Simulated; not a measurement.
# Cl-GaAs-Cl chair monolayer in a perpendicular field, part 2 of 3

Aim: how the Cl-GaAs-Cl chair monolayer screens a field along its normal, and what the field does to its bands. A positive field points along +c.

Plane-wave DFT, PBE-D3(BJ), built-in PAW (the session's first sound run).

So far. Step 2 (Relaxing the slab): The lattice constant a goes from 3.977 to 4.117 Å.

### Step 3. Atoms held, field 0

A sawtooth potential applies the field, turning back in the middle of the vacuum. With the dipole correction the typed value is the field outside the slab. The induced dipole is small, so the SCF threshold is tight.

The cell differs from the one that the last finished run ended in (c 34.307 → 23.080 Å).

Contents of input.yaml:

```yaml
crystal:
  lattice:
    - [4.1167219837, 0.0, 0.0]
    - [-2.0583609918, 3.5651858182, 0.0]
    - [0.0, 0.0, 23.0802838481]
  atoms:
    - { symbol: Cl, position: [0.6666666667, 0.3333333333, 0.3899432112] }
    - { symbol: As, position: [0.6666666667, 0.3333333333, 0.4847529306] }
    - { symbol: Ga, position: [0.3333333333, 0.6666666667, 0.5166289364] }
    - { symbol: Cl, position: [0.3333333333, 0.6666666667, 0.6100567888] }
kpoints:
  mp_grid: { grid: [12, 12, 1] }
  band_path:
    path: [[0, 0, 0], [0.5, 0, 0], [0.33333333, 0.33333333, 0], [0, 0, 0]]
    npoints: 16
hamiltonian:
  xc: pbe
  dispersion: d3bj
scf:
  occupations: { method: fermi_dirac, width: 0.05 }
  convergence: { dr2_threshold: 1.0e-10 }
efield:
  axis: 3
  dipole_correction: true
  ramp_position: 0.97
  ramp_width: 0.06
  amplitude: 0
output:
  dos: { projected: true, e_range: [-6, 5] }
  bader: true
  write_potential: true
  write_density: true
  volumetric_format: npy
  elf: true
```

The run is started by

```sh
$ dft run input.yaml --threads 2 --pin off --max-ram 3072MiB --backend cpu --events-out ev --progress --plain --runs-dir out
```

Numbers of over 12 decimals in the logs are rounded to 6 here.

What it wrote:

```text
[...]
Crystal: 4 atoms, lattice volume = 338.747 Å³
Basis set: ecut = 420 eV, 6533 PW (Γ)
Bands: 26, of which v1, the nominal top of the filled ones, is band 21 counted from 1 (20 counted from 0)
Symmetry: 6 space group operations
[...]
k-points: 19 of 144 (time reversal used)
[...]
SCF iter   1: F=—  HF=-10801.274194 eV  |F-HF|=—  |Δ(HF+E_count)|=         —  Δρ=1.16e-3  dr2=1.13e-2  ethr=1.77e-3  p=-0.096 e·Å  D=-5.12e-2 V/Å  ΔV_dip=1.18 eV  dr2_dipole=2.40e-3  V_vac-E_F(+/−)=6.63/5.44 eV  ⟨swp⟩=7.1  Hψ=2620  notcnv=0
efield: sawtooth ramp at fractional position 0.9700 (set: `efield.ramp_position`, or a place that a band, a saddle search or an elastic batch's reference lends), width 0.0600; the density the first Hamiltonian is built on has a dipole p = -0.096 e·Å; the dipole correction subtracts the counter field D = -5.12e-2 V/Å, which shifts the + side's vacuum level by +1.18 eV against the − side's; the planar-averaged density in the ramp window peaks in size at 1.2e-5 e/Å³
[...]
SCF iter   2: F=—  HF=-10801.274384 eV  |F-HF|=—  |Δ(HF+E_count)|=   1.90e-4  Δρ=8.43e-4  dr2=7.90e-3  ethr=2.69e-5  p=-0.066 e·Å  D=-3.53e-2 V/Å  ΔV_dip=0.81 eV  dr2_dipole=1.87e-3  V_vac-E_F(+/−)=6.41/5.60 eV  ⟨swp⟩=3.3  Hψ=1033  notcnv=0  defer=17
[...]
SCF iter  10: F=-10801.273467 eV  HF=-10801.273467 eV  |F-HF|=5.46e-11  |Δ(HF+E_count)|=  1.00e-10  Δρ=1.11e-7  dr2=3.36e-11  ethr=1.00e-12  p=-0.076 e·Å  D=-4.08e-2 V/Å  ΔV_dip=0.94 eV  dr2_dipole=2.85e-13  V_vac-E_F(+/−)=6.48/5.54 eV  ⟨swp⟩=9.8  Hψ=1767  notcnv=0
SCF 1 converged in 10 iterations: F = -10801.273467 eV  dr2 = 3.36e-11
[...]
NSCF: frozen V_eff on 49 k-points
efield: sawtooth ramp at fractional position 0.9700 (kept from the solve that this one continues, or follows in the run), width 0.0600; the density the first Hamiltonian is built on has a dipole p = -0.076 e·Å; the dipole correction subtracts the counter field D = -4.08e-2 V/Å, which shifts the + side's vacuum level by +0.94 eV against the − side's; the planar-averaged density in the ramp window peaks in size at 3.2e-6 e/Å³
[...]
SCF converged after 10 iterations
Free energy (F): -10801.273467 eV
[...]
Internal energy: -10801.273465 eV  (E = F + TS)
E sigma→0 (E₀):  -10801.273466 eV
Entropy (-TS):   -0.000002 eV (-0.001 meV/atom)
Fermi energy:    -2.810081 eV
Dipole field:    D = -0.040804 V/Å  (p = -0.076387 e·Å, saw-weighted, corrected)
Work function:   Φ+ = 6.4785 eV   Φ− = 5.5367 eV
Levels:          The Fermi level and band energies are counted from a zero that moves with the ramp; work functions are not
[...]
--- Band table (eV; the first three rows and the last of 19) ---
  k-point 0: bands = [... 17 lower, -4.7414, -4.7414, -3.3122, -3.3122, -2.3710, -1.2448, 1.3469, 1.3469, ... 1 higher]
  k-point 1: bands = [... 17 lower, -4.8390, -4.7670, -3.8420, -3.3848, -1.7227, -1.1906, 1.2452, 1.5681, ... 1 higher]
  k-point 2: bands = [... 17 lower, -5.0708, -4.8357, -4.4181, -3.5539, -1.0707, -0.9822, 1.3150, 2.1563, ... 1 higher]
  k-point 18: bands = [... 17 lower, -5.7019, -5.3168, -5.1681, -4.6774, -0.3931, 1.3888, 2.6266, 2.7692, ... 1 higher]
--- Bader charges: 4 sites ---
  site symbol  charge [e]  shift [e]
     0     Cl     -0.4170     0.0022
     1     As      0.0001     0.0020
     2     Ga      0.9292     0.0026
     3     Cl     -0.5123     0.0025
  estimated error of the sums over rays = 2.7e-4 e
```

It took 97 s on 2 threads of Arm Neoverse N1, shared host; peak memory 0.62 GiB.

The column dr2 measures how far the density is from self-consistency, as an energy; F and HF (Harris–Foulkes) agree once it is small.

Numbers from this step:

```yaml
dipole_along_the_normal: -0.07639 e·Å
gap_along_the_path: 0.9412 eV
smallest_direct_gap_along_the_path: 0.9412 eV
step_between_the_vacuum_levels: 0.9418 eV
ionisation_energy_upper_face: 6.981 eV
electron_affinity_upper_face: 6.039 eV
ionisation_energy_lower_face: 6.039 eV
gap_the_smaller_of_path_and_mesh: 0.9412 eV
```

Running mean over a fixed 2.7 Å (it still follows the layers) of the planar mean; the ramp of the sawtooth is left out. The electron's electrostatic potential energy less the Fermi level by z:

```csv
z (Å),electron's electrostatic potential energy less the Fermi level (eV)
3.5,5.54
4.0,5.54
4.5,5.54
5.0,5.54
5.5,5.54
6.0,5.53
6.5,5.48
7.0,5.19
7.5,4.16
8.0,2.80
8.5,1.97
9.0,1.33
9.5,0.193
10.0,-0.755
10.5,-1.57
11.0,-2.27
11.5,-2.71
12.0,-2.25
12.5,-1.74
13.0,-1.09
13.5,0.401
14.0,1.86
14.5,2.67
15.0,3.45
15.5,4.82
16.0,6.01
16.5,6.40
17.0,6.47
17.5,6.48
18.0,6.48
18.5,6.48
19.0,6.48
19.5,6.48
20.0,6.48
```

The density of states has structure finer than the step of the table below, so its rows give means over 0.2 eV, whole bins alone (the curve runs from -6 to 2.41 eV). Peaks (eV: height): -5.94: 6.70, -4.84: 14.1, -3.74: 7.78, -2.80: 12.2, -2.50: 13.3, -2.28: 10.6, 2.33: 6.28.

Density of states against energy, zero at the Fermi level of the run, which the smearing sets inside the gap; means over each step:

```csv
energy (eV),density of states (states/eV a cell)
-5.2,0
-5.0,1.16
-4.8,5.35
-4.6,1.20
-4.4,1.48
-4.2,1.76
-4.0,3.32
-3.8,5.02
-3.6,5.22
-3.4,3.05
-3.2,2.06
-3.0,0.671
-2.8,5.07
-2.6,4.34
-2.4,7.28
-2.2,6.60
-2.0,3.45
-1.8,1.70
-1.6,2.03
-1.4,2.16
-1.2,2.89
-1.0,1.58
-0.8,1.06
-0.6,0.722
-0.4,0.00319
-0.2,0
0.0,0
0.2,0
0.4,0.00204
0.6,0.0318
0.8,0.0717
1.0,0.112
1.2,0.157
1.4,0.196
1.6,0.999
1.8,3.16
2.0,3.40
2.2,3.75
```

Projected DOS per atom over height of the atomic layer and energy from the Fermi level. Layers: Cl As Ga Cl from below.

Ten even steps from '0' (0.00 states/eV) to '9' (4.59 states/eV), each cell a mean:
```
1410
1220
0000
0000
0000
0000
0000
0000
0100
1101
0002
1004
4019
3004
2000
4201
3112
1100
2100
2100
0000
0000
```
Columns: height of the atomic layer (Å) from 9 to 14.1 (not evenly spaced); rows upwards: energy from the Fermi level (eV) from -5.96 to 2.41.

The electronic bands at the labelled points (eV, zero at the Fermi level of the run, which the smearing sets inside the gap):

```csv
point,band 18,band 19,band 20,band 21,band 22,band 23,band 24,band 25
Γ,-1.93,-1.93,-0.50,-0.50,0.44,1.57,4.16,4.16
halfway,-2.50,-2.12,-2.00,-0.93,1.86,2.04,4.71,5.64
M,-2.81,-2.50,-2.28,-1.19,1.59,2.35,4.38,6.88
halfway,-2.83,-2.48,-2.37,-1.59,2.32,3.05,4.54,6.00
K,-2.89,-2.51,-2.36,-1.87,2.42,4.20,5.44,5.58
halfway,-2.48,-2.41,-1.98,-1.23,2.02,2.90,4.15,5.30
Γ,-1.93,-1.93,-0.50,-0.50,0.44,1.57,4.16,4.16
```

Electrostatic potential energy in the ca plane at fractional y = 0.333, with atoms of Cl and As within 0.2 Å of it. With pseudopotentials it is smooth inside the atoms' cores, unlike the true potential.

Values in eV, 6 rows by 16 columns, each cell a mean:
```
  3   3   3   3   1  -8  -4 -12  -8   0   3   3   4   3   3   3
  3   3   3   3  -4 -23 -17  -8 -11  -1   3   4   4   3   3   3
  3   3   3   3  -2 -21 -14 -12 -12   0   3   4   4   3   3   3
  3   3   3   3   2  -2  -1  -7  -5   0   3   3   3   3   3   3
  3   3   3   3   3   3   2  -1  -4  -1   1   3   3   3   3   3
  3   3   3   3   3   2   1  -1  -3   0   1   3   3   3   3   3
```
Columns run along c (16.0 Å, from fractional 0.15 to 0.85 of the cell; values clipped at the 3rd and 97th percentile), rows up along a (4.1 Å). Atoms in or near the plane, at fractional coordinates: Cl at (0.39, 0.67), As at (0.48, 0.67).

Valence density in the ca plane at fractional y = 0.333, with atoms of Cl and As within 0.2 Å of it. It is the smooth field of the valence electrons, not physical close to the nuclei.

Ten steps, logarithmic in the rise over the least value, from '0' (0 e/Å³) to '9' (26 e/Å³), each cell a mean:
```
00000000000000000012110112211000000000000000
00000000000000000233321234421000000000000000
00000000000000001343432368741000000000000000
00000000000000001331343379951000000000000000
00000000000000001244432368731000000000000000
00000000000000000133321123321000000000000000
00000000000000000011110011110000000000000000
00000000000000000000000001110000010000000000
00000000000000000000000000110000111000000000
00000000000000000000000000110000111000000000
00000000000000000000000001110000000000000000
```
Columns run along c (16.0 Å, from fractional 0.09 to 0.78 of the cell), rows up along a (4.1 Å). Atoms in or near the plane, at fractional coordinates: Cl at (0.39, 0.67), As at (0.48, 0.67).

ELF in the ca plane at fractional y = 0.333, with atoms of Cl and As within 0.2 Å of it. It is the smooth field of the valence electrons, not physical close to the nuclei.

Ten even steps from '0' (0.00) to '9' (0.89), each cell a mean:
```
00000000000258998523688741013443100000000000
00000000000269999854667751000110000000000000
00000000000379877875334651000000000000000000
00000000001378745875223552000000000000000000
00000000000379988875435651000000000000000000
00000000000269999744677751001110000000000000
00000000000147898523688741024553100000000000
00000000000013443101455421147876310000000000
00000000000000000000233221257887420000000000
00000000000000000000233321257887420000000000
00000000000024564201466531146776310000000000
```
Columns run along c (16.0 Å, from fractional 0.15 to 0.85 of the cell), rows up along a (4.1 Å). Atoms in or near the plane, at fractional coordinates: Cl at (0.39, 0.67), As at (0.48, 0.67).

The gap is 0.94 eV, with the valence edge 6.98 eV and the conduction edge 6.04 eV under the upper vacuum level.

### Step 4. Single point, field 0.03 V/Å

input.yaml: that of step 3 with these lines changed.

```diff
@@ -26,6 +26,4 @@
   ramp_width: 0.06
-  amplitude: 0
+  amplitude: 0.03
 output:
-  dos: { projected: true, e_range: [-6, 5] }
-  bader: true
   write_potential: true
@@ -33,2 +31 @@
   volumetric_format: npy
-  elf: true
```

What it wrote:

```text
[...]
Crystal: 4 atoms, lattice volume = 338.747 Å³
Basis set: ecut = 420 eV, 6533 PW (Γ)
Bands: 26, of which v1, the nominal top of the filled ones, is band 21 counted from 1 (20 counted from 0)
Symmetry: 6 space group operations
[...]
k-points: 19 of 144 (time reversal used)
[...]
k-point 0: bands = [... 17 lower, -4.7325, -4.7325, -3.3138, -3.3138, -2.3717, -1.2480, 1.3471, 1.3471, ... 1 higher]
  k-point 1: bands = [... 17 lower, -4.8315, -4.7585, -3.8425, -3.3862, -1.7239, -1.1938, 1.2453, 1.5683, ... 1 higher]
  k-point 2: bands = [... 17 lower, -5.0669, -4.8282, -4.4160, -3.5547, -1.0738, -0.9835, 1.3148, 2.1564, ... 1 higher]
  k-point 18: bands = [... 17 lower, -5.7039, -5.3194, -5.1578, -4.6732, -0.3980, 1.3899, 2.6265, 2.7680, ... 1 higher]
[key lines of the parts left out:]
SCF converged after 13 iterations
Free energy (F): -10801.271386 eV
Fermi energy:    -2.811187 eV
Dipole field:    D = -0.033311 V/Å  (p = -0.062360 e·Å, saw-weighted, corrected)
```

Elapsed: 84 s, on 2 threads; peak memory 0.57 GiB.

The dipole is -0.0624 e·Å, 0.0140 e·Å from its value without field, and the gap 0.942 eV.

### Step 5. Atoms held, field -0.03 V/Å

input.yaml: that of step 4 with these lines changed.

```diff
@@ -26,3 +26,3 @@
   ramp_width: 0.06
-  amplitude: 0.03
+  amplitude: -0.03
 output:
```

What it wrote:

```text
[...]
Crystal: 4 atoms, lattice volume = 338.747 Å³
Basis set: ecut = 420 eV, 6533 PW (Γ)
Bands: 26, of which v1, the nominal top of the filled ones, is band 21 counted from 1 (20 counted from 0)
Symmetry: 6 space group operations
[...]
k-points: 19 of 144 (time reversal used)
[...]
k-point 0: bands = [... 17 lower, -4.7503, -4.7503, -3.3105, -3.3105, -2.3703, -1.2417, 1.3466, 1.3466, ... 1 higher]
  k-point 1: bands = [... 17 lower, -4.8465, -4.7756, -3.8415, -3.3834, -1.7216, -1.1875, 1.2450, 1.5679, ... 1 higher]
  k-point 2: bands = [... 17 lower, -5.0749, -4.8433, -4.4200, -3.5531, -1.0676, -0.9809, 1.3152, 2.1561, ... 1 higher]
  k-point 18: bands = [... 17 lower, -5.7001, -5.3141, -5.1785, -4.6815, -0.3882, 1.3876, 2.6266, 2.7703, ... 1 higher]
[key lines of the parts left out:]
SCF converged after 13 iterations
Free energy (F): -10801.275969 eV
Fermi energy:    -2.808991 eV
Dipole field:    D = -0.048301 V/Å  (p = -0.090421 e·Å, saw-weighted, corrected)
```

Elapsed: 74 s, on 2 threads; peak memory 0.57 GiB.

The dipole is -0.0904 e·Å, -0.0140 e·Å from its value without field, and the gap 0.940 eV.

### Step 6. Single point, field 0.15 V/Å

input.yaml: that of step 5 with these lines changed.

```diff
@@ -26,3 +26,3 @@
   ramp_width: 0.06
-  amplitude: -0.03
+  amplitude: 0.15
 output:
```

What it wrote:

```text
[...]
Crystal: 4 atoms, lattice volume = 338.747 Å³
Basis set: ecut = 420 eV, 6533 PW (Γ)
Bands: 26, of which v1, the nominal top of the filled ones, is band 21 counted from 1 (20 counted from 0)
Symmetry: 6 space group operations
[...]
k-points: 19 of 144 (time reversal used)
[...]
k-point 0: bands = [... 17 lower, -4.6977, -4.6977, -3.3203, -3.3203, -2.3749, -1.2619, 1.3475, 1.3475, ... 1 higher]
  k-point 1: bands = [... 17 lower, -4.8025, -4.7252, -3.8439, -3.3918, -1.7290, -1.2077, 1.2452, 1.5686, ... 1 higher]
  k-point 2: bands = [... 17 lower, -5.0529, -4.7991, -4.4064, -3.5578, -1.0875, -0.9890, 1.3131, 2.1566, ... 1 higher]
  k-point 18: bands = [... 17 lower, -5.7133, -5.3288, -5.1170, -4.6553, -0.4183, 1.3935, 2.6252, 2.7628, ... 1 higher]
[key lines of the parts left out:]
SCF converged after 13 iterations
Free energy (F): -10801.267272 eV
Fermi energy:    -2.815814 eV
Dipole field:    D = -0.003319 V/Å  (p = -0.006212 e·Å, saw-weighted, corrected)
```

It took 79 s on 2 threads; peak memory 0.56 GiB.

The dipole is -0.00621 e·Å, 0.0702 e·Å from its value without field, and the gap 0.945 eV.

### Step 7. Single point, field 0.25 V/Å

input.yaml: that of step 6 with these lines changed.

```diff
@@ -26,3 +26,3 @@
   ramp_width: 0.06
-  amplitude: 0.15
+  amplitude: 0.25
 output:
```

What it wrote:

```text
[...]
Crystal: 4 atoms, lattice volume = 338.747 Å³
Basis set: ecut = 420 eV, 6533 PW (Γ)
Bands: 26, of which v1, the nominal top of the filled ones, is band 21 counted from 1 (20 counted from 0)
Symmetry: 6 space group operations
[...]
k-points: 19 of 144 (time reversal used)
[...]
k-point 0: bands = [... 17 lower, -4.6696, -4.6696, -3.3257, -3.3257, -2.3781, -1.2750, 1.3474, 1.3474, ... 1 higher]
  k-point 1: bands = [... 17 lower, -4.7797, -4.6984, -3.8447, -3.3964, -1.7338, -1.2207, 1.2446, 1.5683, ... 1 higher]
  k-point 2: bands = [... 17 lower, -5.0434, -4.7759, -4.3968, -3.5601, -1.1006, -0.9937, 1.3105, 1.8549, ... 1 higher]
  k-point 18: bands = [... 17 lower, -5.7229, -5.3354, -5.0838, -4.6394, -0.4358, 1.3957, 2.6231, 2.7579, ... 1 higher]
[key lines of the parts left out:]
SCF converged after 13 iterations
Free energy (F): -10801.268992 eV
Fermi energy:    -2.819900 eV
Dipole field:    D = 0.021693 V/Å  (p = 0.040611 e·Å, saw-weighted, corrected)
```

Wall time 89 s (2 threads); peak memory 0.58 GiB; 77 s of CPU time.

The dipole is 0.0406 e·Å, 0.117 e·Å from its value without field, and the gap 0.948 eV.

### Step 8. Single point, field -0.25 V/Å

input.yaml: that of step 7 with these lines changed.

```diff
@@ -26,4 +26,6 @@
   ramp_width: 0.06
-  amplitude: 0.25
+  amplitude: -0.25
 output:
+  dos: { projected: true, e_range: [-6, 5] }
+  bader: true
   write_potential: true
@@ -31 +33,2 @@
   volumetric_format: npy
+  elf: true
```

What it wrote:

```text
[...]
Crystal: 4 atoms, lattice volume = 338.747 Å³
Basis set: ecut = 420 eV, 6533 PW (Γ)
Bands: 26, of which v1, the nominal top of the filled ones, is band 21 counted from 1 (20 counted from 0)
Symmetry: 6 space group operations
[...]
k-points: 19 of 144 (time reversal used)
[...]
k-point 2: bands = [... 17 lower, -5.1101, -4.9009, -4.4299, -3.5462, -1.0494, -0.9717, 1.3141, 2.1535, ... 1 higher]
  k-point 18: bands = [... 17 lower, -5.6922, -5.2917, -5.2561, -4.7081, -0.3539, 1.3768, 2.6239, 2.7770, ... 1 higher]
--- Bader charges: 4 sites ---
  site symbol  charge [e]  shift [e]
     0     Cl     -0.4013     0.0021
     1     As      0.0001     0.0020
     2     Ga      0.9278     0.0026
     3     Cl     -0.5265     0.0024
  estimated error of the sums over rays = 2.7e-4 e
[key lines of the parts left out:]
SCF converged after 13 iterations
Free energy (F): -10801.307174 eV
Fermi energy:    -2.801650 eV
Dipole field:    D = -0.103237 V/Å  (p = -0.193263 e·Å, saw-weighted, corrected)
```

The job ended after 2 min (2 threads; peak memory 0.6 GiB).

The dipole is -0.193 e·Å, -0.117 e·Å from its value without field, and the gap 0.932 eV.

### Step 9. Response, atoms held

This step: plane-wave DFT, PBE-D3(BJ), built-in PAW; response to a field along the normal, atoms held.

The dipoles give the slope, and the difference of two potentials shows where the field is screened.

This step gave:

| Item | Value |
| --- | --- |
| equivalent conductor thickness p/(ε₀AE) | 5.766 Å |
| distance between the outer atoms | 5.080 Å |

Table of dipole of the cell by applied field:

```csv
applied field (V/Å),dipole of the cell (e·Å)
-0.250,-0.193
-0.030,-0.0904
0.000,-0.0764
0.030,-0.0624
0.150,-0.00621
0.250,0.0406
```

Local field over the applied field, running mean. From the potentials at -0.03 and 0.03 V/Å; running mean over 2.5 Å. Local field over applied field against z:

```csv
z (Å),local field over applied field
4.5,1.000
5.0,0.999
5.5,0.998
6.0,0.991
6.5,0.968
7.0,0.902
7.5,0.772
8.0,0.612
8.5,0.456
9.0,0.320
9.5,0.231
10.0,0.181
10.5,0.143
11.0,0.130
11.5,0.144
12.0,0.143
12.5,0.156
13.0,0.193
13.5,0.232
14.0,0.301
14.5,0.428
15.0,0.588
15.5,0.750
16.0,0.886
16.5,0.960
17.0,0.988
17.5,0.997
18.0,0.999
18.5,1.000
19.0,1.000
```

The induced electron density oscillates, so the rows of the table below give means over windows of 1.44 Å about each position, cut where the curve ends. Its maxima inside the range that stand out by 2 % of the span (Å: e/Å³ per V/Å): 8.2: 0.00409, 9.5: 3.7e-4, 11.0: 0.00240, 13.0: 0.0014, 14.0: -1.9e-4. Its minima: 9.1: -5.0e-4, 10.1: -8.0e-4, 12.1: -0.00262, 13.7: -3.8e-4, 14.9: -0.00386.

Electrons, planar mean, per unit field. Induced electron density against z; means over each step:

```csv
z (Å),induced electron density (e/Å³ per V/Å)
4.76,1.8e-6
6.20,9.4e-5
7.64,0.00209
9.08,9.5e-4
10.52,6.6e-4
11.96,-0.00107
13.40,4.1e-4
14.84,-0.00269
16.28,-4.4e-4
17.72,-1.1e-5
```

The smaller of the gaps on the path and on the k-mesh, counted as 0 under 0.03 eV. Gap against applied field:

```csv
applied field (V/Å),gap (eV)
-0.250,0.932
-0.030,0.940
0.000,0.941
0.030,0.942
0.150,0.945
0.250,0.948
```

By hand: between -0.03 and 0.03 V/Å the dipole changes by 0.02806 e·Å, a slope of 0.4677 e·Å²/V. A perfect conductor of thickness t has p = ε₀AEt, so t = 180.95 × 0.4677 / 14.677 = 5.77 Å (e/ε₀ = 180.95 V·Å, A in Å²).

The induced dipole is that of a conductor 5.77 Å thick.

[end of part 2 of 3]

[Logs are printed without paths, hosts, clocks, repeated set-up lines and the standing remarks that a program may print on its own settings, such as how far it seeks lower states.]

[Hosts, paths, dates, database ids (printed as entryN), source tags and the programs' standing remarks are cut or masked in the printed files.]

[Maps of the electrostatic potential energy from the program leave out the sawtooth potential of an applied field or a dipole correction, so their vacuum need not be flat; planar profiles and work functions include it.]

[The density of states shown here was stored with 400 of the rows of the run's finer table, so its peaks can read low, often by over a quarter, or be missed, and its means over a window can be off by a tenth or more.]
